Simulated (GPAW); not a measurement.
## How thick a slab does the inner potential of Al need?

Question: V₀ needs a vacuum level, so it comes from a slab, whose two surfaces leave a term that should fall as 1/t. What is the thick-slab limit for Al, normal [001], a = 4.040 Å?

Unrelaxed slabs, PBE, 500 eV, 5×5×1 k-points, Fermi–Dirac width 0.1 eV, 6 Å of vacuum on each side. All densities: GPAW, PBE, all-electron density rebuilt from PAW, static atoms, no spin–orbit coupling; “free” means superposed spherical PBE atoms. Free atoms give 17.02 V at any thickness. Times are on shared hosts.

| atoms | t (Å) | x = 10 Å/t | V₀ (V) | time |
| --- | --- | --- | --- | --- |
| 8 | 8.08 | 1.2376 | 14.378 | 14 s on 4 cores |
| 12 | 12.12 | 0.8251 | 14.214 | 16 s on 4 cores |
| 20 | 20.20 | 0.4950 | 14.041 | 83 s on 4 cores |
| 24 | 24.24 | 0.4125 | 14.059 | 4 min on 4 cores |

**Problem.** Fit V₀ against x, predict the slab of 16.16 Å and give the limit x → 0.

Least squares by hand for V₀ = A + B·x, n = 4: Σx = 2.97020, Σy = 56.6920, Σx² = 2.627625, Σxy = 42.2718. B = (nΣxy − ΣxΣy)/(nΣx² − (Σx)²) = 0.4150, A = (Σy − BΣx)/n = 13.8648. Residuals: 0.000, +0.007, -0.029, +0.023 V.

At x = 0.6188 the line gives 14.122 V.

The withheld run gives 14.093 V: the line misses by +0.029 V, on a range of 0.337 V across the series. Its full row: atoms 16, t (Å) 16.16, x = 10 Å/t 0.6188, V₀ (V) 14.093, time 38 s on 4 cores.

The limit is A = 13.86 V, -19 % from free atoms. The thinnest slab is 0.51 V from it and the thickest 0.19 V. The points scatter about the line by up to 0.03 V on a range of 0.34 V, so a 1/t law describes them poorly (they aren't monotonic in t), and the limit is uncertain by at least that much; the two thickest slabs differ by 0.02 V. The limit still holds the dipole of these unrelaxed faces.

Measured cost of this study's runs, whether or not they are used above (GPAW, PBE, Al), on shared hosts:

| run | atoms | k-mesh | cutoff | hardware | runs | wall time |
| --- | --- | --- | --- | --- | --- | --- |
| SCF and density | 1 | 13×13×13 | 600 eV | 4 MPI ranks of Intel Xeon Platinum 8488C (Sapphire Rapids) | 1 | 5.1 s |
| slab of the crystal | – | 5×5×1 | 500 eV | 4 MPI ranks of Intel Xeon Platinum 8488C (Sapphire Rapids) | 1 | 14 s |
| slab of the crystal | – | 5×5×1 | 500 eV | 4 MPI ranks of Arm Neoverse V2 | 4 | 16 s to 4 min each |
